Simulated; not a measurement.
# W(110) / 3 × (3 Nb(110), 3 W(110)) / W(110): do interface resistances add?, part 2 of 2

Wanted: transmission through repeats of W(110) / 3 × (3 Nb(110), 3 W(110)) / W(110).

unnamed code; plane-wave DFT, PBE, PAW files; ballistic transport by layer matching (Landauer), zero bias; PAW set soft_1.

So far, transmission per spin nearest the Fermi level: step 2 (with 3 films) 0.309; step 3 (30 atoms, bilayers 4) 0.297.

**4. With 5 films, bilayers 5**

The stack now holds 5 films; the k-mesh follows the cell, and the energies span -0.27 to 0.27 eV.

System of this step: W(110) / 5 × (3 Nb(110), 3 W(110)) / W(110). The cell holds 36 atoms: 21 W and 15 Nb. Cell: a = 2.741 Å, b = 2.741 Å, c = 85.269 Å, α = 90.0°, β = 90.0°, γ = 109.5°. It derives from W and Nb. Regions: lead, 9 atoms (9 W); films, 27 atoms (15 Nb and 12 W). The structure is stacked along c, and the current runs across the ab planes.

Contents of input.yaml:

```yaml
crystal:
  lattice:
    - [1.5824, -2.2378515411, 0.0]
    - [1.5824, 2.2378515411, 0.0]
    - [0.0, 0.0, 85.2694675614]
  atoms:
    - { symbol: W, position: [0.0, 0.0, 0.0131222324] }
    - { symbol: W, position: [0.5, 0.5, 0.0393666972] }
    - { symbol: W, position: [0.0, 0.0, 0.065611162] }
    - { symbol: W, position: [0.5, 0.5, 0.0918556268] }
    - { symbol: Nb, position: [0.0, 0.0, 0.1199400672] }
    - { symbol: Nb, position: [0.5, 0.5, 0.1498644831] }
    - { symbol: Nb, position: [0.0, 0.0, 0.1797888991] }
    - { symbol: W, position: [0.5, 0.5, 0.2078733394] }
    - { symbol: W, position: [0.0, 0.0, 0.2341178043] }
    - { symbol: W, position: [0.5, 0.5, 0.2603622691] }
    - { symbol: Nb, position: [0.0, 0.0, 0.2884467094] }
    - { symbol: Nb, position: [0.5, 0.5, 0.3183711254] }
    - { symbol: Nb, position: [0.0, 0.0, 0.3482955413] }
    - { symbol: W, position: [0.5, 0.5, 0.3763799817] }
    - { symbol: W, position: [0.0, 0.0, 0.4026244465] }
    - { symbol: W, position: [0.5, 0.5, 0.4288689113] }
    - { symbol: Nb, position: [0.0, 0.0, 0.4569533517] }
    - { symbol: Nb, position: [0.5, 0.5, 0.4868777676] }
    - { symbol: Nb, position: [0.0, 0.0, 0.5168021835] }
    - { symbol: W, position: [0.5, 0.5, 0.5448866239] }
    - { symbol: W, position: [0.0, 0.0, 0.5711310887] }
    - { symbol: W, position: [0.5, 0.5, 0.5973755535] }
    - { symbol: Nb, position: [0.0, 0.0, 0.6254599939] }
    - { symbol: Nb, position: [0.5, 0.5, 0.6553844098] }
    - { symbol: Nb, position: [0.0, 0.0, 0.6853088257] }
    - { symbol: W, position: [0.5, 0.5, 0.7133932661] }
    - { symbol: W, position: [0.0, 0.0, 0.7396377309] }
    - { symbol: W, position: [0.5, 0.5, 0.7658821957] }
    - { symbol: Nb, position: [0.0, 0.0, 0.7939666361] }
    - { symbol: Nb, position: [0.5, 0.5, 0.823891052] }
    - { symbol: Nb, position: [0.0, 0.0, 0.853815468] }
    - { symbol: W, position: [0.5, 0.5, 0.8818999083] }
    - { symbol: W, position: [0.0, 0.0, 0.9081443732] }
    - { symbol: W, position: [0.5, 0.5, 0.934388838] }
    - { symbol: W, position: [0.0, 0.0, 0.9606333028] }
    - { symbol: W, position: [0.5, 0.5, 0.9868777676] }
kpoints:
  mp_grid: { grid: [14, 14, 1] }
hamiltonian:
  xc: pbe
  pseudopotentials: { kind: paw, paw: { folder: soft_1 } }
scf:
  occupations: { method: fermi_dirac, width: 0.1 }
output:
  transmission:
    leads: [[0, 1]]
    kmesh: [28, 28]
    e_range: [-0.27, 0.27]
    de: 0.036
  write_potential: true
  write_density: true
  volumetric_format: npy
```

The run is started by

```console
dft run input.yaml --threads 4 --pin off --max-ram 8192MiB --backend cpu --events-out ev --progress --plain --runs-dir out
```

Numbers of over 12 decimals in the logs are rounded to 6 here.

Output:

```text
[...]
Crystal: 36 atoms, lattice volume = 603.908 Å³
Basis set: ecut = 420 eV, 11987 PW (Γ)
Bands: 294, of which v1, the nominal top of the filled ones, is band 245 counted from 1 (244 counted from 0)
Symmetry: 8 space group operations
[...]
k-points: 57 of 196
[...]
--- Transmission ---
  basis      : 63 plane waves across, 134 finite elements along
  points     : 211, standing for a mesh of 28 x 28
[...]
filled         : 3.2 meV under the level at which it is neutral
    channels       : 8.469388e-1 a spin
[...]
slowest decay  : 0.0146 /Å at (0.4643, 0.2143)
  junction   : crystal 0 to crystal 0, -0.70 to 82.33 Å
    transmission   : 2.813635e-1 a spin
[...]
resistance     : 2.1330e-3 Ω µm² beyond half of each lead's own
[key lines of the parts left out:]
SCF converged after 12 iterations
Free energy (F): -286389.687167 eV
Fermi energy:    20.235641 eV
```

Wall time 9.7 min (4 threads of AMD EPYC 7B13 (Zen 3), shared host); peak memory 7 GiB; 37 min of CPU time.

This step gave:

```yaml
free_energy: -286389.6872 eV
energy_at_zero_smearing: -286389.2953 eV
fermi_energy: 20.24 eV
step_of_the_lead_s_potential: 5.3 meV
estimated_errors_of_the_lead_s_conductance: 0, 8.4, 0.3 % (band edges, k-mesh, distance from neutral)
lead_conductance_per_cell: 0.8363 G₀
conductance_of_the_junction: 3.10e14 S/m²
junction_conductance_per_cell: 0.2833 G₀
estimated_errors_of_the_junction_s_conductance: 0.1, 1, 12.1, 8.4, 0 % (energy step, band edges, k-mesh, leads' steps, distance from neutral)
area_resistance_that_the_stack_adds_contact_term_taken_off_spin_by_spin: 2.133 fΩ m²
```

Per spin. Transmission, zone mean against energy, zero at the Fermi level:

```tsv
energy (eV)	transmission, zone mean
-0.270	0.289
-0.234	0.260
-0.198	0.265
-0.162	0.278
-0.126	0.272
-0.090	0.274
-0.054	0.294
-0.018	0.296
0.018	0.281
0.054	0.284
0.090	0.299
0.126	0.306
0.162	0.301
0.198	0.288
0.234	0.295
0.270	0.298
```

The conductance of the junction is 3.1e14 S/m², 2.3 % under the 3.2e14 S/m² of the last finished run, within the error estimates, leads' steps apart, of 12 and 12 %.

**5. Cost and result by level**

Times are for 4 threads of AMD EPYC 7B13 (Zen 3), shared host. The series side by side:

```tsv
no.	bilayers	area resistance that the stack adds (contact term taken off, spin by spin) (fΩ m²)	conductance of the junction (S/m²)	time	memory (GiB)
1	3	1.947	3.29e14	7.4 min	3.8
2	4	2.058	3.17e14	6.1 min	5.7
3	5	2.133	3.10e14	9.7 min	7.0
```

**6. With 4 films**

A repeat with a deliberate mistake in the input, to see how the program answers it.

This step: plane-wave DFT, PBE, PAW files; ballistic transport by layer matching (Landauer), zero bias; changed: scf.occupations = {"method": "fixed"}, scf.max_iter = 80; PAW set soft_1.

System of this step: W(110) / 4 × (3 Nb(110), 3 W(110)) / W(110). The cell holds 30 atoms: 18 W and 12 Nb. Cell: a = 2.741 Å, b = 2.741 Å, c = 70.901 Å, α = 90.0°, β = 90.0°, γ = 109.5°. It derives from W and Nb. Regions: lead, 9 atoms (9 W); films, 21 atoms (12 Nb and 9 W). The structure is stacked along c, and the current runs across the ab planes.

Contents of input.yaml:

```yaml
crystal:
  lattice:
    - [1.5824, -2.2378515411, 0.0]
    - [1.5824, 2.2378515411, 0.0]
    - [0.0, 0.0, 70.9009958984]
  atoms:
    - { symbol: W, position: [0.0, 0.0, 0.015781524] }
    - { symbol: W, position: [0.5, 0.5, 0.0473445721] }
    - { symbol: W, position: [0.0, 0.0, 0.0789076202] }
    - { symbol: W, position: [0.5, 0.5, 0.1104706682] }
    - { symbol: Nb, position: [0.0, 0.0, 0.1442465729] }
    - { symbol: Nb, position: [0.5, 0.5, 0.1802353341] }
    - { symbol: Nb, position: [0.0, 0.0, 0.2162240953] }
    - { symbol: W, position: [0.5, 0.5, 0.25] }
    - { symbol: W, position: [0.0, 0.0, 0.2815630481] }
    - { symbol: W, position: [0.5, 0.5, 0.3131260961] }
    - { symbol: Nb, position: [0.0, 0.0, 0.3469020008] }
    - { symbol: Nb, position: [0.5, 0.5, 0.382890762] }
    - { symbol: Nb, position: [0.0, 0.0, 0.4188795233] }
    - { symbol: W, position: [0.5, 0.5, 0.4526554279] }
    - { symbol: W, position: [0.0, 0.0, 0.484218476] }
    - { symbol: W, position: [0.5, 0.5, 0.515781524] }
    - { symbol: Nb, position: [0.0, 0.0, 0.5495574287] }
    - { symbol: Nb, position: [0.5, 0.5, 0.5855461899] }
    - { symbol: Nb, position: [0.0, 0.0, 0.6215349512] }
    - { symbol: W, position: [0.5, 0.5, 0.6553108558] }
    - { symbol: W, position: [0.0, 0.0, 0.6868739039] }
    - { symbol: W, position: [0.5, 0.5, 0.7184369519] }
    - { symbol: Nb, position: [0.0, 0.0, 0.7522128566] }
    - { symbol: Nb, position: [0.5, 0.5, 0.7882016178] }
    - { symbol: Nb, position: [0.0, 0.0, 0.8241903791] }
    - { symbol: W, position: [0.5, 0.5, 0.8579662837] }
    - { symbol: W, position: [0.0, 0.0, 0.8895293318] }
    - { symbol: W, position: [0.5, 0.5, 0.9210923798] }
    - { symbol: W, position: [0.0, 0.0, 0.9526554279] }
    - { symbol: W, position: [0.5, 0.5, 0.984218476] }
kpoints:
  mp_grid: { grid: [14, 14, 1] }
hamiltonian:
  xc: pbe
  pseudopotentials: { kind: paw, paw: { folder: soft_1 } }
scf:
  occupations: { method: fixed }
  max_iter: 80
output:
  transmission:
    leads: [[0, 1]]
    kmesh: [28, 28]
    e_range: [-0.27, 0.27]
    de: 0.036
  write_potential: true
  write_density: true
  volumetric_format: npy
```

Output:

```text
Engine: dft, x86_64-unknown-linux-gnu
Pseudopotentials: kind: paw
Pseudopotential: W, paw, valence charge 14, recommended cutoff 420 eV (normal), soft_1/W.paw
Pseudopotential: Nb, paw, valence charge 13, recommended cutoff 420 eV (normal), soft_1/Nb.paw
Functional definition: PBE
  parameter kappa = 0.804
  parameter beta = 0.066725
  exchange = pbe_x(kappa = kappa, mu = beta*pi^2/3)
  correlation = pbe_c(beta = beta)
Crystal: 30 atoms, lattice volume = 502.146 Å³
Basis set: ecut = 420 eV, 9979 PW (Γ)
Bands: 245, of which v1, the nominal top of the filled ones, is band 204 counted from 1 (203 counted from 0)
Symmetry: 8 space group operations
Space group: Cmmm (ITA 65), of the structure as read, at distance tolerance 7.9e-5 Å
k-points: 57 of 196
Non-local potential: W, projectors of the file, l = 0: 3, l = 1: 2, l = 2: 2, l = 3: 1
Non-local potential: Nb, projectors of the file, l = 0: 3, l = 1: 2, l = 2: 2, l = 3: 1
PAW form: soft (Blöchl's): semilocal exchange-correlation on the pseudo side does not see the compensation charge
PAW one-centre angular grid: W, 590 points (default); XC on 64 Gauss nodes
PAW one-centre angular grid: Nb, 590 points (default); XC on 64 Gauss nodes
Initial density: superposition of atomic densities (chi_scale 0.1, normalization cell, long waves of neutral atoms (reshape's long-wave potential 93.97 eV rms, cloud 3.26 Å wide))
Initial wavefunctions: pseudopotential atomic-orbital guess
Functional: x = pbe(κ = 0.804, μ = 0.219515), c = pbe(β = 0.066725)
SCF iter   1: F=—  HF=-241672.517456 eV  |F-HF|=—  |Δ(HF+E_count)|=         —  Δρ=1.87e-1  dr2=5.96e3  ethr=3.10e-3  ⟨swp⟩=4.4  Hψ=47723  notcnv=0  defer=1889
preconditioner: auto → Resta (q_TF=auto, 2.636 Å⁻¹)  ε∞=21.4  [insulator: Δε(μ)=0.000 eV  Ē_g=4.753 eV  n_scr=150 (ndim 8)  ℏωp=21.5 eV  f_vac=0.000  ε∞_Penn≈21.4]
SCF iter   2: F=—  HF=-241835.883749 eV  |F-HF|=—  |Δ(HF+E_count)|=    1.63e2  Δρ=2.68e-1  dr2=1.06e5  ethr=3.10e-3  ⟨swp⟩=12.3  Hψ=112113  notcnv=0  defer=2063  recentre
SCF iter   3: F=—  HF=-241965.255088 eV  |F-HF|=—  |Δ(HF+E_count)|=    1.29e2  Δρ=3.13e-1  dr2=4.02e5  ethr=3.10e-3  ⟨swp⟩=10.0  Hψ=66760  notcnv=0  defer=2126
SCF iter   4: F=—  HF=-241580.877952 eV  |F-HF|=—  |Δ(HF+E_count)|=    3.84e2  Δρ=6.85e-2  dr2=3.24e3  ethr=3.10e-3  ⟨swp⟩=5.4  Hψ=41899  notcnv=0  defer=2056
SCF iter   5: F=—  HF=-241575.853536 eV  |F-HF|=—  |Δ(HF+E_count)|=    5.02e0  Δρ=5.77e-2  dr2=3.77e2  ethr=3.10e-3  ⟨swp⟩=2.5  Hψ=18097  notcnv=0  defer=1960
SCF iter   6: F=—  HF=-241574.092763 eV  |F-HF|=—  |Δ(HF+E_count)|=    1.76e0  Δρ=4.73e-2  dr2=7.58e2  ethr=3.10e-3  ⟨swp⟩=2.4  Hψ=17675  notcnv=0  defer=2031
[...]
SCF iter  42: F=—  HF=-241569.849578 eV  |F-HF|=—  |Δ(HF+E_count)|=   7.55e-8  Δρ=2.78e-5  dr2=5.16e-4  ethr=8.05e-10  ⟨swp⟩=1.3  Hψ=12124  notcnv=0  defer=1963  recentre
SCF iter  43: F=—  HF=-241569.849578 eV  |F-HF|=—  |Δ(HF+E_count)|=   7.40e-8  Δρ=2.86e-6  dr2=1.69e-6  ethr=8.05e-10  ⟨swp⟩=1.0  Hψ=12025  notcnv=0  defer=1963
SCF iter  44: F=—  HF=-241569.849578 eV  |F-HF|=—  |Δ(HF+E_count)|=   7.04e-9  Δρ=1.09e-6  dr2=2.21e-7  ethr=4.15e-10  ⟨swp⟩=1.0  Hψ=12139  notcnv=0  defer=1963
SCF iter  45: F=—  HF=-241569.849578 eV  |F-HF|=—  |Δ(HF+E_count)|=  1.46e-10  Δρ=2.67e-6  dr2=1.05e-5  ethr=5.42e-11  ⟨swp⟩=1.2  Hψ=12157  notcnv=0  defer=1962  recentre
SCF iter  46: F=—  HF=-241569.849578 eV  |F-HF|=—  |Δ(HF+E_count)|=   1.37e-9  Δρ=1.50e-6  dr2=1.98e-6  ethr=5.42e-11  ⟨swp⟩=1.1  Hψ=12031  notcnv=0  defer=1962
SCF iter  47: F=-241569.849578 eV  HF=-241569.849578 eV  |F-HF|=1.37e-8  |Δ(HF+E_count)|=  3.78e-10  Δρ=3.12e-7  dr2=1.39e-8  ethr=2.45e-11  ⟨swp⟩=12.3  Hψ=62891  notcnv=0
WARN: a fill by count may have filled part of one level: at k-index 33 the highest filled band, 19.848964 eV, and the lowest empty band, 19.848979 eV, stand 1.502e-5 eV apart, within the solve's uncertainty, 3.162e-4 eV. If they are one level, whatever splits it, however little, can move the result. A smearing (`scf.occupations.method` with a `width`) well over the split that the run's distortions make, where the dec [...]
SCF 1 converged in 47 iterations: F = -241569.849578 eV  dr2 = 1.39e-8
[...]
WARN: output.transmission: not made: transmission: the occupations are fixed, or their smearing has no width, and the bands show no gap above the filled ones: solve more bands, or use a smearing of finite width. The run goes on to what it still can, and will not end as completed
SCF converged after 47 iterations
Free energy (F): -241569.849578 eV
Harris-Foulkes:  -241569.849578 eV  (|F-HF|=1.37e-8)
Internal energy: -241569.849578 eV  (E = F + TS)
E sigma→0 (E₀):  -241569.849578 eV
Fermi energy:    21.922010 eV
--- Per-component energies (eV) ---
  E_band       = -2418.483382
  E_kinetic    = 12078.563086
  E_local      = -27710.126226  (includes V_loc(G=0)·N_el)
  E_nonlocal   = 680.133198
  E_hartree    = 11724.563141
  E_xc         = -6810.661595
  E_vxc        = -6576.380947  (∫ρ·V_xc dr)
  E_paw        = -191388.502292  (= ΣΔE_a)
  E_vpaw       = -4339.807583  (= ΣTr[D̂ρ^β])
  E_aug_tail   = 0.003194  (compensation charges beyond the density's cutoff)
  E_ewald      = -40143.822084
  E_smearing   = -0.000000  (= −TS)
  E_closure    = 0.000000  (closes the sum)
  Σ components = -241569.849578   (vs F -241569.849578, Δ=0.00e0)
--- Band table (eV; the first three rows and the last of 57) ---
  k-point 0: bands = [... 200 lower, 19.6405, 19.6511, 19.7939, 19.8254, 19.8449, 19.9898, 19.9928, 20.0015, ... 37 higher]
  k-point 1: bands = [... 200 lower, 19.6766, 19.7012, 19.7636, 19.7682, 19.9677, 20.0147, 20.0147, 20.0770, ... 37 higher]
  k-point 2: bands = [... 200 lower, 19.6284, 19.7387, 19.7587, 19.8665, 19.9097, 19.9612, 19.9691, 20.0125, ... 37 higher]
  k-point 56: bands = [... 200 lower, 21.3068, 21.4154, 21.4535, 21.4610, 21.5407, 21.5443, 21.6151, 21.8401, ... 37 higher]
Error: transmission: the occupations are fixed, or their smearing has no width, and the bands show no gap above the filled ones: solve more bands, or use a smearing of finite width
```

Elapsed: 6.7 min, on 4 threads; peak memory 5.5 GiB.

The run ended with an error after its SCF cycle had converged; no result of it is taken.

The program's message: “Error: transmission: the occupations are fixed, or their smearing has no width, and the bands show no gap above the filled ones: solve more bands, or use a smearing of finite width”

The fault put into the input: fixed occupations whatever the gap (scf.occupations = {"method": "fixed"}).

**7. Results**

```
area resistance, 3 films : 1.95 fΩ m²
area resistance, 4 films : 2.06 fΩ m²
area resistance, 5 films : 2.13 fΩ m²
```

What this shows: The stack adds 1.9 fΩ m² with 3 films and 2.1 fΩ m² with 5. From 4 films on no step exceeds the two runs' error estimates together, so further interfaces add little that these runs resolve. Atoms sit on ideal sites and aren't relaxed. Spin-orbit coupling is left out, which matters for W. The program's error estimate for the conductance, leads' steps apart, is near 12 %. The program's estimate of the error from the leads' steps alone runs to 21 %, although the steps are small; only longer leads would test it. Nb(110) is compressed by 4.3 % in plane to fit W(110), at its own atomic volume.

[Logs are printed without paths, hosts, clocks, repeated set-up lines and the standing remarks that a program may print on its own settings, such as how far it seeks lower states.]

[Hosts, paths, dates, database ids (printed as entryN), source tags and the programs' standing remarks are cut or masked in the printed files.]
